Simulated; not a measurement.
# Simulated STM of W(100)-p(2x2)-Gd surface alloy, part 3 of 4

What would an STM show on W(100)-p(2x2)-Gd surface alloy at several biases?

Plane-wave DFT, LDA, built-in PAW (the session's first sound run).

So far, work function, upper face (eV): step 2 (relaxing the slab) 3.66.

## (3) Images and spectra (continued)

Level of this step: plane-wave DFT, LDA, built-in PAW; Tersoff-Hamann images.

Band density in the ca plane at fractional y = 0.500, with atoms of W and Gd within 0.2 Å of it.

Ten steps, logarithmic in the rise over the least value, from '0' (0.00 × 1e-2 Å⁻³) to '9' (2.57 × 1e-2 Å⁻³), each cell a mean:
```
45788986434666663137877754321000000000000000
46788885323455542146777764321000000000000000
46777764322344432124556654321100000000000000
45677653322233332222345554321000000000000000
46777653322233333333345554321000000000000000
46788864212344444333345654321000000000000000
46789986323455554333346664311000000000000000
45789997434565664332358886310000000000000000
45788997434565664332368997410000000000000000
46789996323565664333357775310000000000000000
46789975212444444333345654311000000000000000
46778754222333333333345554321000000000000000
45677653322233332222345554321000000000000000
46777654322334332123445654321100000000000000
46788875323445432135667764321000000000000000
46788986433556652147878764321000000000000000
45788886434666663136777654321000000000000000
```
Columns run along c (16.0 Å, from fractional 0.29 to 0.95 of the cell), rows up along a (6.3 Å). Atoms in or near the plane, at fractional coordinates: W at (0.35, 0.00), W at (0.35, 0.50), W at (0.48, 0.00), W at (0.48, 0.50), W at (0.60, 0.00), Gd at (0.63, 0.50).

Band density in the ca plane at fractional y = 0.500, with atoms of W and Gd within 0.2 Å of it.

Ten steps, logarithmic in the rise over the least value, from '0' (0.00 Å⁻³) to '9' (0.13 Å⁻³), each cell a mean:
```
46799997434676764368989876532110000000000000
46899997424566653257888876532110000000000000
46788765323455542135667765432110000000000000
45677653233444443234556665432110000000000000
45677653233444443334456665432110000000000000
46788775323455554434456665432110000000000000
46899996423566665444456776432110000000000000
46799997434676775443468997422110000000000000
45789996434776775443469998422110000000000000
46899997434666665443457886422110000000000000
46788886323455554444456765432110000000000000
46777654333444444334456665432110000000000000
45677643233444443234456665432110000000000000
46777654333444442134566665432110000000000000
46789886423555552146778776432110000000000000
46899997434676763358989876532110000000000000
46789997434666764368988876532110000000000000
```
Columns run along c (16.0 Å, from fractional 0.29 to 0.95 of the cell), rows up along a (6.3 Å). Atoms in or near the plane, at fractional coordinates: W at (0.35, 0.00), W at (0.35, 0.50), W at (0.48, 0.00), W at (0.48, 0.50), W at (0.60, 0.00), Gd at (0.63, 0.50).

By hand: a state at energy E under a flat barrier decays with κ = 0.512 √(barrier in eV) Å⁻¹. For the window at +0.05 V the mean barrier is 3.67 − (+0.03) = 3.64 eV, so κ = 0.98 Å⁻¹ for states at the zone centre; the fit gives 1.01 Å⁻¹. It is larger, as for states with momentum along the surface, which decay faster.

Over the biases and setpoints the corrugation runs from 0.16 to 0.85 Å.

## (4) The same run with other settings

A run with a changed input: it repeats the earlier run that gave the images with kpoints.mp_grid.grid from [10, 10, 1] to [3, 3, 1]; its output block differs too.

File input.yaml:

```yaml
crystal:
  lattice:
    - [6.32, 0.0, 0.0]
    - [0.0, 6.32, 0.0]
    - [0.0, 0.0, 24.164]
  atoms:
    - { symbol: W, position: [0.0, 0.0, 0.3517629532] }
    - { symbol: W, position: [0.0, 0.5, 0.3517629532] }
    - { symbol: W, position: [0.5, 0.0, 0.3517629532] }
    - { symbol: W, position: [0.5, 0.5, 0.3517629532] }
    - { symbol: W, position: [0.25, 0.25, 0.4171494786] }
    - { symbol: W, position: [0.25, 0.75, 0.4171494786] }
    - { symbol: W, position: [0.75, 0.25, 0.4171494786] }
    - { symbol: W, position: [0.75, 0.75, 0.4171494786] }
    - { symbol: W, position: [0.0, 0.0, 0.4809194595] }
    - { symbol: W, position: [0.0, 0.5, 0.47976446] }
    - { symbol: W, position: [0.5, 0.0, 0.47976446] }
    - { symbol: W, position: [0.5, 0.5, 0.4817955073] }
    - { symbol: W, position: [0.2495548831, 0.2495548831, 0.5465095911] }
    - { symbol: W, position: [0.2495548831, 0.7504451169, 0.5465095911] }
    - { symbol: W, position: [0.7504451169, 0.2495548831, 0.5465095911] }
    - { symbol: W, position: [0.7504451169, 0.7504451169, 0.5465095911] }
    - { symbol: W, position: [0.0, 0.0, 0.6028874941] }
    - { symbol: W, position: [0.0, 0.5, 0.6015555309] }
    - { symbol: W, position: [0.5, 0.0, 0.6015555309] }
    - { symbol: Gd, position: [0.5, 0.5, 0.6339831117], spin: 7.0 }
magnetization:
  spin_polarized: true
kpoints:
  mp_grid: { grid: [3, 3, 1] }
hamiltonian:
  xc: lda
scf:
  occupations: { method: fermi_dirac, width: 0.05 }
  convergence: { dr2_threshold: 1.0e-09 }
  n_extra_bands: 38
efield:
  axis: 3
  dipole_correction: true
  ramp_position: 0.97
  ramp_width: 0.06
output:
  band_densities: [{ e_range: [-0.4, 0] }, { e_range: [0, 0.4] }]
  write_potential: true
  write_density: true
  volumetric_format: npy
```

Launch:

```sh
dft run input.yaml --threads 4 --pin off --max-ram 12288MiB --backend cpu --events-out ev --progress --plain --runs-dir out
```

Numbers of over 12 decimals in the logs are rounded to 6 here.

What it wrote:

```text
[...]
Crystal: 20 atoms, lattice volume = 965.168 Å³
Basis set: ecut = 420 eV, 18909 PW (Γ)
Bands: 180, of which v1, the nominal top of the filled ones, is band 142 counted from 1 (141 counted from 0)
Symmetry: 8 space group operations
k-points: 3 of 9
[...]
Starting moments: Σ|m| = 7 μB on 1 of 20 sites
[...]
SCF iter   1: F=—  HF=-201589.575823 eV  |F-HF|=—  |Δ(HF+E_count)|=         —  Δρ=2.37e-2 (↑2.29e-2 ↓2.37e-2)  dr2=1.84e2  dr2_m=1.27e-1  M=6.867 μB ∫|m|=7.057 μB  β_m=1.00  ethr=3.10e-3  p=-0.000 e·Å  D=-1.39e-7 V/Å  ΔV_dip=0.00 eV  dr2_dipole=1.42e1  V_vac-E_F(+/−)=7.30/7.30 eV  ⟨swp⟩=12.2  Hψ=6275  notcnv=0  defer=7
[...]
SCF iter  18: F=-201573.573922 eV  HF=-201573.573922 eV  |F-HF|=5.24e-10  |Δ(HF+E_count)|=   1.19e-9  Δρ=6.40e-8 (↑5.30e-8 ↓6.40e-8)  dr2=9.18e-11  dr2_m=2.03e-11  M=7.304 μB ∫|m|=7.553 μB  ethr=1.00e-12  p=0.200 e·Å  D=3.75e-2 V/Å  ΔV_dip=-0.91 eV  dr2_dipole=4.29e-13  V_vac-E_F(+/−)=3.62/4.53 eV  ⟨swp⟩=1.3  Hψ=2230  notcnv=0
SCF 1 converged in 18 iterations: F = -201573.573922 eV  dr2 = 9.18e-11
[...]
SCF converged after 18 iterations
Magnetization: 7.3044 μB (145.6522 up, 138.3478 down)
Absolute magnetization: 7.5580 μB (∫|ρ↑−ρ↓|, with the PAW one-centre terms)
[...]
Per-site moments (μB) at R_I (Å): [(-0.018092, 1.128864), (0.00154002, 1.128864), (0.00154002, 1.128864), (-0.00233265, 1.128864), (0.00101474, 1.113143), (0.00101474, 1.113143), (0.00101474, 1.113143), (0.00101474, 1.113143), (-0.00370045, 1.119638), (0.00209664, 1.113143), (0.00209664, 1.113143), (-0.012347, 1.124619), (-0.000805198, 1.072664), (-0.000805198, 1.072664), (-0.000805198, 1.072664), (-0.000805198, 1.072664), (-0.015376, 1.078113), (0.041721, 1.072664), (0.041721, 1.072664), (7.002772, 1.269962)]
Free energy (F): -201573.573922 eV
[...]
Internal energy: -201573.391678 eV  (E = F + TS)
E sigma→0 (E₀):  -201573.482800 eV
Entropy (-TS):   -0.182244 eV (-9.112 meV/atom)
Fermi energy:    4.742125 eV
Dipole field:    D = 0.037483 V/Å  (p = 0.199931 e·Å, saw-weighted, corrected)
Work function:   Φ+ = 3.6235 eV   Φ− = 4.5293 eV
[...]
--- Band table (eV; the first three rows and the last of 6) ---
  k-point 0 ↑: bands = [... 138 lower, 4.1679, 4.3791, 4.5036, 4.5036, 4.5479, 4.6722, 4.7122, 4.7167, ... 34 higher]
  k-point 1 ↑: bands = [... 138 lower, 4.0285, 4.1341, 4.1968, 4.2988, 4.3658, 4.7431, 4.7860, 4.9011, ... 34 higher]
  k-point 2 ↑: bands = [... 138 lower, 3.9642, 4.1710, 4.2861, 4.2906, 4.3085, 4.4935, 4.5169, 4.5447, ... 34 higher]
  k-point 2 ↓: bands = [... 138 lower, 4.6432, 4.7113, 4.7243, 4.8355, 4.9814, 4.9875, 5.0962, 5.0976, ... 34 higher]
--- Band densities, each state counted as filled ---
  window                                       electrons  max residual (eV)  cut levels
  e_range: [-0.4, 0]                 3.888889 + 3.333333             2.6e-6           0
  e_range: [0, 0.4]                  3.777778 + 5.666667             5.4e-6           0
```

Elapsed: 43 s, on 4 threads of AMD EPYC 9R14 (Zen 4), shared host; peak memory 3.7 GiB; 2.8 min of CPU time.

| quantity | this run | earlier run | difference |
| --- | --- | --- | --- |
| work function, upper face (eV) | 3.624 | 3.665 | -0.042 |
| work function, lower face (eV) | 4.529 | 4.527 | 0.0018 |
| dipole along the normal (e·Å) | 0.1999 | 0.1903 | 0.0096 |
| total moment (μB) | 7.304 | 7.312 | -0.0072 |
| decay constant at -0.4 V (Å⁻¹) | 0.9531 | 0.9753 | -0.022 |
| corrugation at -0.4 V, setpoint from 2.5 Å (Å) | 0.4553 | 0.2956 | 0.16 |
| corrugation at -0.4 V, setpoint from 2.5 Å, polarised tip (Å) | 0.5190 | 0.3337 | 0.19 |
| decay constant at +0.4 V (Å⁻¹) | 0.9885 | 0.9812 | 0.0074 |
| corrugation at +0.4 V, setpoint from 2.5 Å (Å) | 0.9277 | 0.8547 | 0.073 |

What moves beyond 0.01 in its unit (for the dipole 0.5 % and 5e-5 e·Å, for corrugations under 0.1 Å a tenth of their size): corrugation at -0.4 V, setpoint from 2.5 Å, polarised tip (+0.185 Å), corrugation at -0.4 V, setpoint from 2.5 Å (+0.16 Å), dipole along the normal (+0.00962 e·Å), corrugation at +0.4 V, setpoint from 2.5 Å (+0.0731 Å) and work function, upper face (-0.0418 eV), among others.

The change shows in the results, which are not taken further.

## (5) A changed input: scf.lower_state_search = "off"

Another changed input: it repeats the earlier run that gave the images with scf.lower_state_search to off; its output block differs too.

Changes to input.yaml since step 4:

```diff
@@ -29,3 +29,3 @@
 kpoints:
-  mp_grid: { grid: [3, 3, 1] }
+  mp_grid: { grid: [10, 10, 1] }
 hamiltonian:
@@ -36,2 +36,3 @@
   n_extra_bands: 38
+  lower_state_search: "off"
 efield:
```

What it wrote:

```text
[...]
Crystal: 20 atoms, lattice volume = 965.168 Å³
Basis set: ecut = 420 eV, 18909 PW (Γ)
Bands: 180, of which v1, the nominal top of the filled ones, is band 142 counted from 1 (141 counted from 0)
Symmetry: 8 space group operations
k-points: 21 of 100
[...]
Starting moments: Σ|m| = 7 μB on 1 of 20 sites
[...]
SCF iter   1: F=—  HF=-201587.524208 eV  |F-HF|=—  |Δ(HF+E_count)|=         —  Δρ=5.88e-2 (↑4.84e-2 ↓5.88e-2)  dr2=1.77e2  dr2_m=2.08e1  M=7.326 μB ∫|m|=7.502 μB  β_m=1.00  ethr=3.10e-3  p=-0.000 e·Å  D=-1.39e-7 V/Å  ΔV_dip=0.00 eV  dr2_dipole=1.05e1  V_vac-E_F(+/−)=7.26/7.26 eV  ⟨swp⟩=10.5  Hψ=40149  notcnv=0  defer=24
[...]
SCF iter  10: F=—  HF=-201573.634106 eV  |F-HF|=—  |Δ(HF+E_count)|=   2.36e-2  Δρ=1.65e-4 (↑1.19e-4 ↓1.65e-4)  dr2=1.51e-3  dr2_m=7.65e-6  M=7.310 μB ∫|m|=7.476 μB  β_m=1.20  ethr=6.38e-7  p=0.189 e·Å  D=3.54e-2 V/Å  ΔV_dip=-0.85 eV  dr2_dipole=1.88e-4  V_vac-E_F(+/−)=3.66/4.52 eV  ⟨swp⟩=2.2  Hψ=11571  notcnv=0  defer=580
[...]
spin-set hold released at iteration 10 (site moments contracting): the magnetisation degrees of freedom join the quasi-Newton model from the next iteration; the mixer history was flushed
SCF iter  11: F=—  HF=-201573.645970 eV  |F-HF|=—  |Δ(HF+E_count)|=   1.19e-2  Δρ=1.35e-4 (↑1.15e-4 ↓1.35e-4)  dr2=1.49e-3  dr2_m=1.46e-6  M=7.311 μB ∫|m|=7.477 μB  β_m=0.65  ethr=5.30e-7  p=0.189 e·Å  D=3.54e-2 V/Å  ΔV_dip=-0.86 eV  dr2_dipole=2.33e-4  V_vac-E_F(+/−)=3.66/4.52 eV  ⟨swp⟩=2.0  Hψ=11329  notcnv=0  defer=580
[...]
SCF iter  22: F=-201573.658642 eV  HF=-201573.658642 eV  |F-HF|=2.91e-11  |Δ(HF+E_count)|=  2.62e-10  Δρ=1.56e-8 (↑7.44e-9 ↓1.56e-8)  dr2=7.27e-12  dr2_m=6.19e-13  M=7.312 μB ∫|m|=7.478 μB  ethr=1.00e-12  p=0.190 e·Å  D=3.57e-2 V/Å  ΔV_dip=-0.86 eV  dr2_dipole=3.38e-13  V_vac-E_F(+/−)=3.67/4.53 eV  ⟨swp⟩=1.4  Hψ=15071  notcnv=0
SCF 1 converged in 22 iterations: F = -201573.658642 eV  dr2 = 7.27e-12
[...]
SCF converged after 22 iterations
Magnetization: 7.3116 μB (145.6558 up, 138.3442 down)
Absolute magnetization: 7.4825 μB (∫|ρ↑−ρ↓|, with the PAW one-centre terms)
[...]
Per-site moments (μB) at R_I (Å): [(-0.00717883, 1.128864), (0.00316189, 1.128864), (0.00316189, 1.128864), (0.000232719, 1.128864), (-0.000441404, 1.113143), (-0.000441404, 1.113143), (-0.000441404, 1.113143), (-0.000441404, 1.113143), (0.00157766, 1.119638), (0.000523585, 1.113143), (0.000523585, 1.113143), (-0.00574904, 1.124619), (-0.00168535, 1.072664), (-0.00168535, 1.072664), (-0.00168535, 1.072664), (-0.00168535, 1.072664), (-0.00647719, 1.078113), (0.036124, 1.072664), (0.036124, 1.072664), (6.999841, 1.269962)]
Free energy (F): -201573.658642 eV
[...]
Internal energy: -201573.481172 eV  (E = F + TS)
E sigma→0 (E₀):  -201573.569907 eV
Entropy (-TS):   -0.177470 eV (-8.873 meV/atom)
Fermi energy:    4.713364 eV
Dipole field:    D = 0.035680 V/Å  (p = 0.190312 e·Å, saw-weighted, corrected)
Work function:   Φ+ = 3.6653 eV   Φ− = 4.5275 eV
[...]
--- Band table (eV; the first three rows and the last of 42) ---
  k-point 0 ↑: bands = [... 138 lower, 4.1807, 4.3941, 4.5136, 4.5136, 4.5536, 4.6771, 4.7121, 4.7210, ... 34 higher]
  k-point 1 ↑: bands = [... 138 lower, 4.2961, 4.3509, 4.4545, 4.4890, 4.5721, 4.7161, 4.7756, 4.7787, ... 34 higher]
  k-point 2 ↑: bands = [... 138 lower, 4.2457, 4.2903, 4.4463, 4.4685, 4.5621, 4.6395, 4.6756, 4.9016, ... 34 higher]
  k-point 20 ↓: bands = [... 138 lower, 4.5083, 4.5108, 4.6254, 4.6254, 4.6267, 4.8046, 4.8373, 5.1612, ... 34 higher]
--- Band densities, each state counted as filled ---
  window                                       electrons  max residual (eV)  cut levels
  e_range: [-0.4, 0]                 4.340000 + 4.700000             2.3e-6           0
  e_range: [0, 0.4]                  3.640000 + 3.940000             8.8e-6           0
```

The job ended after 4.9 min (4 threads; peak memory 8.4 GiB).

Tip height over the top atom over a1 and a2. Constant current at the density 7.830e-04 e/Å^3, sample bias -0.4 V.

Ten even steps from '0' (2.29 Å) to '9' (2.59 Å):
```
00012346788998765421100
00012346788998765432100
11112346789998765432111
11223456789998865432221
22333456789999876543332
44444567899999876554444
55555667899999887665555
66667778899999988776666
77788889999999998888777
88889999999999999998888
99999999999999999999999
99999999999899999999999
88999999999999999999988
88888899999999999988888
77777788999999988877777
66666678899999987766666
44445567899999876655444
33334456789999876544333
22223456789999875433222
11122346789998865432111
00112346789998765432100
00012346788998765421100
00012346788998765421100
```
Columns: a1 from 0 to 0.978; rows upwards: a2 from 0 to 0.978.

(Part 3 of 4 ends here.)

[Logs are printed without paths, hosts, clocks, repeated set-up lines and the standing remarks that a program may print on its own settings, such as how far it seeks lower states.]

[Hosts, paths, dates, database ids (printed as entryN), source tags and the programs' standing remarks are cut or masked in the printed files.]
